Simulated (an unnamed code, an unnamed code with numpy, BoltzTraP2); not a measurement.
# Strain and the band edges of Mg3AsP (invented, antiperovskite type)

What does a small strain do to the gap and valleys of Mg3AsP (invented, antiperovskite type)? The cell was relaxed beforehand at this level; its volume lies 18.3 % under that of the starting entry.

Program: the unnamed code. Level of theory: DFT PBE, scalar-relativistic, plane waves, PAW. Results are calculated unless marked as measured.

Most raw output is cut from this account.

### Step 1. The starting structure

Symmetry: Pm-3m, No. 221, cubic system. Conventional cell: a = 4.801 Å, b = 4.801 Å, c = 4.801 Å, α = 90.00°, β = 90.00°, γ = 90.00°. Nearest to As lie 12 Mg at 3.39 Å. Nearest to P lie 6 Mg at 2.40 Å. Nearest to Mg lie 2 P at 2.40 Å and 8 Mg at 3.39 Å and 4 As at 3.39 Å. Farther neighbours are not listed.

### Step 2. Tighter thresholds

The runs that follow take small differences, which need a base closer to rest than an ordinary relaxation gives.

input.yaml

```yaml
crystal:
  lattice:
    - [4.8005113506, 0.0, 0.0]
    - [0.0, 4.8005113506, 0.0]
    - [0.0, 0.0, 4.8005113506]
  atoms:
    - { symbol: As, position: [0.0, 0.0, 0.0] }
    - { symbol: P, position: [0.5, 0.5, 0.5] }
    - { symbol: Mg, position: [0.5, 0.5, 0.0] }
    - { symbol: Mg, position: [0.5, 0.0, 0.5] }
    - { symbol: Mg, position: [0.0, 0.5, 0.5] }
kpoints:
  mp_grid: { grid: [8, 8, 8] }
hamiltonian:
  xc: pbe
scf:
  occupations: { method: fixed }
output:
  forces: true
  stress: true
  eigenvalues: true
relax:
  adjacent_minimum: "off"
  f_tol: 0.001
  max_steps: 60
  cell: { stress_tol: 0.01 }
```

Command:

```console
$ dft run input.yaml --threads 4 --pin off --max-ram 9216MiB --backend cpu --events-out ev --progress --plain --runs-dir out
```

Run time: 3.4 s. Hardware: 4 threads of Arm Neoverse V2, shared host; peak memory 0.46 GiB.

Little changed from the start: no atom moved by 0.005 Å and no cell edge by 0.1 %.

Numbers from this step:

* free energy: -11384.6839 eV
* pressure: -0.005083 GPa
* energy per atom: -2276.9368 eV
* volume per atom: 22.13 Å³
* VBM k: 0, 0, 0
* CBM k: 0, 0, 0
* gap on the ground-state mesh: 0.3604 eV
* direct gap on the ground-state mesh: 0.3604 eV

### Step 3. Effective masses

Central differences along 13 directions give the curvature at each extremum. Two step lengths are used, which the caption names.

input.yaml, the sections that differ from step 2:

```yaml
scf:
  occupations: { method: gaussian, width: 0.01 }
  n_extra_bands: 11
output:
  eigenvalues: true
  eigenstates:
    kpoints:
      - [0.0, 0.0, 0.0]
      - [0.006112201, 0.0, 0.0]
      - [0.0, 0.006112201, 0.0]
      - [0.0, 0.0, 0.006112201]
      - [0.004321979, 0.004321979, 0.0]
      - [0.004321979, -0.004321979, 0.0]
      - [0.004321979, 0.0, 0.004321979]
      - [0.004321979, 0.0, -0.004321979]
      [... 204 more points cut here ...]
checkpoint:
  read: start.run
  write: ck
  compress: false
  write_wavefunctions: false
  write_every: 100000
# crystal, kpoints, hamiltonian: as in step 2
# relax: removed
```

Elapsed: 7.8 s, on 4 threads; peak memory 0.62 GiB.

Numbers from this step:

```yaml
free_energy: -11384.6838 eV
gap: 0.3604 eV
least_direct_gap_at_the_extrema: 0.3604 eV
```

Principal masses from central differences at 0.008 and 0.03 1/Å; none where several bands meet, where no mass tensor could be fitted or where the gap at the point is too small for a parabola. Band extrema:

| band | point | k1 | k2 | k3 | valleys in the zone | degeneracy | E - E_VBM (eV) | direct gap there (eV) | m1 (m_e) | m2 (m_e) | m3 (m_e) | DOS mass of one valley (m_e) | conductivity mass (m_e) | non-parabolicity (1/eV) |
| --- | --- | --- | --- | --- | --- | --- | --- | --- | --- | --- | --- | --- | --- | --- |
| conduction | Γ | 0 | 0 | 0 | 1 | 1 | 0.3604 | 0.3604 | 0.0356 | 0.0356 | 0.0356 | 0.0356 | 0.0356 | 7.9 |
| conduction | M | 0 | -0.5 | -0.5 | 3 | 1 | 0.7782 | 1.051 | 0.0665 | 0.299 | 0.299 | 0.181 | 0.138 | 2 |
| valence | Γ | 0 | 0 | 0 | 1 | 3 | 0 | 0.3604 | - | - | - | - | - | - |
| valence | M | 0 | -0.5 | -0.5 | 3 | 1 | -0.2727 | 1.051 | 0.0757 | 0.818 | 0.818 | 0.37 | 0.192 | 2.3 |

The refined gap is 0.360 eV, within a few meV of the value on the ground-state mesh. The valence top is threefold here, which spin–orbit coupling would split.

### Step 4. Strained cell: uniform, +0.5 %

Uniform scaling of the cell gives the volume potentials and the stiffness against it.

The cell differs from the one that the last finished run ended in (a 4.801 → 4.825 Å, b 4.801 → 4.825 Å, c 4.801 → 4.825 Å).

input.yaml

```yaml
crystal:
  lattice:
    - [4.8245139074, 0.0, 0.0]
    - [0.0, 4.8245139074, 0.0]
    - [0.0, 0.0, 4.8245139074]
  atoms:
    - { symbol: As, position: [0.0, 0.0, 0.0] }
    - { symbol: P, position: [0.5, 0.5, 0.5] }
    - { symbol: Mg, position: [0.5, 0.5, 0.0] }
    - { symbol: Mg, position: [0.5, 0.0, 0.5] }
    - { symbol: Mg, position: [0.0, 0.5, 0.5] }
kpoints:
  mp_grid: { grid: [6, 6, 6] }
hamiltonian:
  xc: pbe
scf:
  occupations: { method: gaussian, width: 0.01 }
  n_extra_bands: 9
output:
  forces: true
  stress: true
  eigenvalues: true
  eigenstates:
    kpoints:
      - [0.0, 0.0, 0.0]
      - [0.0, 0.5, 0.5]
      - [0.5, 0.0, 0.5]
      - [0.5, 0.5, 0.0]
      - [0.0, 0.0, 0.0]
  write_potential: true
  volumetric_format: npy
```

Elapsed: 1.6 s, on 4 threads; peak memory 0.43 GiB.

From the run's Fermi level; bands 1 to 25 are filled. Levels at the listed points:

| k1 | k2 | k3 | band 23 (eV) | band 24 (eV) | band 25 (eV) | band 26 (eV) | band 27 (eV) | band 28 (eV) |
| --- | --- | --- | --- | --- | --- | --- | --- | --- |
| 0 | 0 | 0 | -0.144 | -0.144 | -0.144 | 0.1436 | 0.2667 | 0.2667 |
| 0 | 0.5 | 0.5 | -0.7923 | -0.7923 | -0.3996 | 0.6236 | 0.7009 | 2.194 |
| 0.5 | 0 | 0.5 | -0.7923 | -0.7923 | -0.3996 | 0.6236 | 0.7009 | 2.194 |
| 0.5 | 0.5 | 0 | -0.7923 | -0.7923 | -0.3996 | 0.6236 | 0.7009 | 2.194 |
| 0 | 0 | 0 | -0.144 | -0.144 | -0.144 | 0.1436 | 0.2667 | 0.2667 |

The pressure is -0.80 GPa.

The run ends at a pressure of -0.80 GPa.

### Step 5. Strained cell: uniform, -0.5 %

The opposite sign, so that central differences cancel the even orders.

The cell differs from the one that the last finished run ended in (a 4.825 → 4.777 Å, b 4.825 → 4.777 Å, c 4.825 → 4.777 Å).

Changes to input.yaml since step 4:

```diff
@@ -2,5 +2,5 @@
   lattice:
-    - [4.8245139074, 0.0, 0.0]
-    - [0.0, 4.8245139074, 0.0]
-    - [0.0, 0.0, 4.8245139074]
+    - [4.7765087938, 0.0, 0.0]
+    - [0.0, 4.7765087938, 0.0]
+    - [0.0, 0.0, 4.7765087938]
   atoms:
```

Elapsed: 1.4 s, on 4 threads; peak memory 0.41 GiB.

From the run's Fermi level; bands 1 to 25 are filled. Levels at the listed points:

| k1 | k2 | k3 | band 23 (eV) | band 24 (eV) | band 25 (eV) | band 26 (eV) | band 27 (eV) | band 28 (eV) |
| --- | --- | --- | --- | --- | --- | --- | --- | --- |
| 0 | 0 | 0 | -0.2147 | -0.2147 | -0.2147 | 0.2145 | 0.2154 | 0.2154 |
| 0 | 0.5 | 0.5 | -0.8831 | -0.8831 | -0.5032 | 0.5683 | 0.7131 | 2.115 |
| 0.5 | 0 | 0.5 | -0.8831 | -0.8831 | -0.5032 | 0.5683 | 0.7131 | 2.115 |
| 0.5 | 0.5 | 0 | -0.8831 | -0.8831 | -0.5032 | 0.5683 | 0.7131 | 2.115 |
| 0 | 0 | 0 | -0.2147 | -0.2147 | -0.2147 | 0.2145 | 0.2154 | 0.2154 |

The pressure is 0.81 GPa.

The run ends at a pressure of 0.81 GPa.

### Step 6. Strained cell: along z, +0.5 %

A stretch along z lowers the symmetry: it can split degenerate edges and shift valleys on the z axis against those on x and y.

The cell differs from the one that the last finished run ended in (a 4.777 → 4.801 Å, b 4.777 → 4.801 Å, c 4.777 → 4.825 Å).

Changes to input.yaml since step 5:

```diff
@@ -2,5 +2,5 @@
   lattice:
-    - [4.7765087938, 0.0, 0.0]
-    - [0.0, 4.7765087938, 0.0]
-    - [0.0, 0.0, 4.7765087938]
+    - [4.8005113506, 0.0, 0.0]
+    - [0.0, 4.8005113506, 0.0]
+    - [0.0, 0.0, 4.8245139074]
   atoms:
```

Wall time 2.6 s (4 threads); peak memory 0.46 GiB; 9.3 s of CPU time.

From the run's Fermi level; bands 1 to 25 are filled. Levels at the listed points:

| k1 | k2 | k3 | band 23 (eV) | band 24 (eV) | band 25 (eV) | band 26 (eV) | band 27 (eV) | band 28 (eV) |
| --- | --- | --- | --- | --- | --- | --- | --- | --- |
| 0 | 0 | 0 | -0.1733 | -0.1658 | -0.1658 | 0.1656 | 0.2261 | 0.2726 |
| 0 | 0.5 | 0.5 | -0.8165 | -0.8159 | -0.4275 | 0.6194 | 0.7147 | 2.168 |
| 0.5 | 0 | 0.5 | -0.8165 | -0.8159 | -0.4275 | 0.6194 | 0.7147 | 2.168 |
| 0.5 | 0.5 | 0 | -0.8375 | -0.8375 | -0.4483 | 0.5743 | 0.6832 | 2.147 |
| 0 | 0 | 0 | -0.1733 | -0.1658 | -0.1658 | 0.1656 | 0.2261 | 0.2726 |

At this level the gap is 0.33 eV on the k-mesh of the self-consistent run, which can miss the band edges.

### Step 7. Strained cell: along z, -0.5 %

The same strain reversed: the difference of the two runs gives the linear term.

The cell differs from the one that the last finished run ended in (c 4.825 → 4.777 Å).

Changes to input.yaml since step 6:

```diff
@@ -4,3 +4,3 @@
     - [0.0, 4.8005113506, 0.0]
-    - [0.0, 0.0, 4.8245139074]
+    - [0.0, 0.0, 4.7765087938]
   atoms:
```

The job ended after 2.4 s (4 threads; peak memory 0.46 GiB; 8.5 s of CPU time).

From the run's Fermi level; bands 1 to 25 are filled. Levels at the listed points:

| k1 | k2 | k3 | band 23 (eV) | band 24 (eV) | band 25 (eV) | band 26 (eV) | band 27 (eV) | band 28 (eV) |
| --- | --- | --- | --- | --- | --- | --- | --- | --- |
| 0 | 0 | 0 | -0.196 | -0.196 | -0.1878 | 0.1878 | 0.2069 | 0.2548 |
| 0 | 0.5 | 0.5 | -0.8625 | -0.8618 | -0.4775 | 0.5693 | 0.6961 | 2.12 |
| 0.5 | 0 | 0.5 | -0.8625 | -0.8618 | -0.4775 | 0.5693 | 0.6961 | 2.12 |
| 0.5 | 0.5 | 0 | -0.8406 | -0.8406 | -0.4562 | 0.6151 | 0.7283 | 2.159 |
| 0 | 0 | 0 | -0.196 | -0.196 | -0.1878 | 0.1878 | 0.2069 | 0.2548 |

The run ends at a pressure of 0.25 GPa.

### Step 8. Strained cell: shear along [111], +0.5 %

A shear along [111] gives the trigonal potential and C44.

The cell differs from the one that the last finished run ended in (c 4.777 → 4.801 Å, α 90.0 → 89.4°, β 90.0 → 89.4°, γ 90.0 → 89.4°).

Changes to input.yaml since step 7:

```diff
@@ -2,5 +2,5 @@
   lattice:
-    - [4.8005113506, 0.0, 0.0]
-    - [0.0, 4.8005113506, 0.0]
-    - [0.0, 0.0, 4.7765087938]
+    - [4.8005113506, 0.0240025568, 0.0240025568]
+    - [0.0240025568, 4.8005113506, 0.0240025568]
+    - [0.0240025568, 0.0240025568, 4.8005113506]
   atoms:
```

Run time: 2.1 s. Hardware: 4 threads; peak memory 0.45 GiB.

From the run's Fermi level; bands 1 to 25 are filled. Levels at the listed points:

| k1 | k2 | k3 | band 23 (eV) | band 24 (eV) | band 25 (eV) | band 26 (eV) | band 27 (eV) | band 28 (eV) |
| --- | --- | --- | --- | --- | --- | --- | --- | --- |
| 0 | 0 | 0 | -0.2177 | -0.1702 | -0.1702 | 0.1699 | 0.2357 | 0.2357 |
| 0 | 0.5 | 0.5 | -0.8618 | -0.8254 | -0.4559 | 0.5818 | 0.7026 | 2.129 |
| 0.5 | 0 | 0.5 | -0.8618 | -0.8254 | -0.4559 | 0.5818 | 0.7026 | 2.129 |
| 0.5 | 0.5 | 0 | -0.8618 | -0.8254 | -0.4559 | 0.5818 | 0.7026 | 2.129 |
| 0 | 0 | 0 | -0.2177 | -0.1702 | -0.1702 | 0.1699 | 0.2357 | 0.2357 |

The run ends at a pressure of -0.01 GPa.

### Step 9. Strained cell: shear along [111], -0.5 %

The cell differs from the one that the last finished run ended in (α 89.4 → 90.6°, β 89.4 → 90.6°, γ 89.4 → 90.6°).

Changes to input.yaml since step 8:

```diff
@@ -2,5 +2,5 @@
   lattice:
-    - [4.8005113506, 0.0240025568, 0.0240025568]
-    - [0.0240025568, 4.8005113506, 0.0240025568]
-    - [0.0240025568, 0.0240025568, 4.8005113506]
+    - [4.8005113506, -0.0240025568, -0.0240025568]
+    - [-0.0240025568, 4.8005113506, -0.0240025568]
+    - [-0.0240025568, -0.0240025568, 4.8005113506]
   atoms:
```

Wall time 2.1 s (4 threads); peak memory 0.45 GiB; 7.5 s of CPU time.

From the run's Fermi level; bands 1 to 25 are filled. Levels at the listed points:

| k1 | k2 | k3 | band 23 (eV) | band 24 (eV) | band 25 (eV) | band 26 (eV) | band 27 (eV) | band 28 (eV) |
| --- | --- | --- | --- | --- | --- | --- | --- | --- |
| 0 | 0 | 0 | -0.2147 | -0.2147 | -0.1596 | 0.1596 | 0.2253 | 0.2253 |
| 0 | 0.5 | 0.5 | -0.8724 | -0.836 | -0.4656 | 0.5741 | 0.6895 | 2.11 |
| 0.5 | 0 | 0.5 | -0.8724 | -0.836 | -0.4656 | 0.5741 | 0.6895 | 2.11 |
| 0.5 | 0.5 | 0 | -0.8724 | -0.836 | -0.4656 | 0.5741 | 0.6895 | 2.11 |
| 0 | 0 | 0 | -0.2147 | -0.2147 | -0.1596 | 0.1596 | 0.2253 | 0.2253 |

The run ends at a pressure of -0.01 GPa.

### Step 10. Deformation potentials

Levels of different cells share no zero. Differences between bands need none; single edges are taken against the potential at the nuclei and a deep semicore band.

This step: DFT PBE, scalar-relativistic, plane waves, PAW (unnamed code with numpy post-processing).

Numbers from this step:

```yaml
bulk_modulus: 53.5 GPa
conduction_volume_potential: -2.639 eV, from the deepest semicore band
valence_volume_potential: 2.08 eV, from the deepest semicore band
c11: 124.6 GPa
c12: 17.9 GPa
c44: 19.2 GPa
shear_deformation_potential_b: -0.524 eV (Bir-Pikus, valence band at Γ)
shear_deformation_potential_d: -1.977 eV (Bir-Pikus, valence band at Γ)
effective_acoustic_potentials: 2.64, 3.31 eV, electrons and holes, as the scattering model takes them: the volume part, with a shear part where a uniaxial potential or b and d were obtained; below cubic symmetry the r.m.s. over the strain directions that were run, each counted once
volume_deformation_potential_of_the_gap: -4.719 eV, dE_gap/dlnV
pressure_coefficient_of_the_gap: 88.3 meV/GPa
```

Central differences at +-0.005; hydro per unit volume strain; trig: xy = yz = xz; mean over a degenerate set; potential at the nuclei: smooth potential under a Gaussian of 0.2 Å, mean over atoms; neither reference gives absolute potentials. Deformation, by row:

| strain | band | point | kx (Å⁻¹) | ky (Å⁻¹) | kz (Å⁻¹) | dE/d(strain), from the electrostatic potential at the nuclei (eV) | the same from the deepest semicore band (eV) | lowest branch less the mean (eV) | highest branch less the mean (eV) |
| --- | --- | --- | --- | --- | --- | --- | --- | --- | --- |
| hydro | conduction | Γ | 0 | 0 | 0 | -3.499 | -2.639 | - | - |
| hydro | conduction | M | 0 | -0.654 | -0.654 | 0.705 | 1.566 | - | - |
| hydro | valence | Γ | 0 | 0 | 0 | 1.219 | 2.08 | 0 | 0 |
| zz | conduction | Γ | 0 | 0 | 0 | -3.499 | -2.427 | - | - |
| zz | conduction | M | 0 | -0.654 | -0.654 | 3.732 | 4.804 | - | - |
| zz | conduction | M | -0.654 | -0.654 | 0 | -5.348 | -4.275 | - | - |
| zz | valence | Γ | 0 | 0 | 0 | 1.22 | 2.292 | -1.048 | 0.524 |
| trig | conduction | Γ | 0 | 0 | 0 | 0.004 | 0 | - | - |
| trig | conduction | M | 0 | -0.654 | -0.654 | -0.266 | -0.27 | - | - |
| trig | valence | Γ | 0 | 0 | 0 | -0.007 | -0.011 | -6.847 | 3.424 |

One per cent more volume, by uniform scaling, moves the gap of 0.36 eV by -47 meV.

### Step 11. Results

```yaml
bulk_modulus: 53.5 GPa
conduction_volume_potential: -2.639 eV, from the deepest semicore band
valence_volume_potential: 2.08 eV, from the deepest semicore band
c11: 124.6 GPa
c12: 17.9 GPa
c44: 19.2 GPa
shear_deformation_potential_b: -0.524 eV (Bir-Pikus, valence band at Γ)
shear_deformation_potential_d: -1.977 eV (Bir-Pikus, valence band at Γ)
effective_acoustic_potentials: 2.64, 3.31 eV, electrons and holes, as the scattering model takes them: the volume part, with a shear part where a uniaxial potential or b and d were obtained; below cubic symmetry the r.m.s. over the strain directions that were run, each counted once
volume_deformation_potential_of_the_gap: -4.719 eV, dE_gap/dlnV
pressure_coefficient_of_the_gap: 88.3 meV/GPa
```

**Reading.** The gap changes by -4.72 eV per unit of uniform volume strain, and by 88 meV per GPa of hydrostatic pressure. Uniform shrinking of the cell opens the gap. Differences between bands need no reference. Shifts of a single edge depend on the reference, and neither one used here is absolute. Spin–orbit coupling is left out, which can shift and split bands of the heavier elements. The structure was built on a prototype and is not known to exist; its stability against other structures was not tested. A zone-centre mode is imaginary: this structure is unstable and would distort.

[Launcher and loader lines and one remark on files are left out of these logs.]

[Logs are printed without paths, hosts, clocks, repeated set-up lines and the standing remarks that a program may print on its own settings, such as how far it seeks lower states.]

[Hosts, paths, dates, database ids (printed as entryN), source tags and the programs' standing remarks are cut or masked in the printed files.]
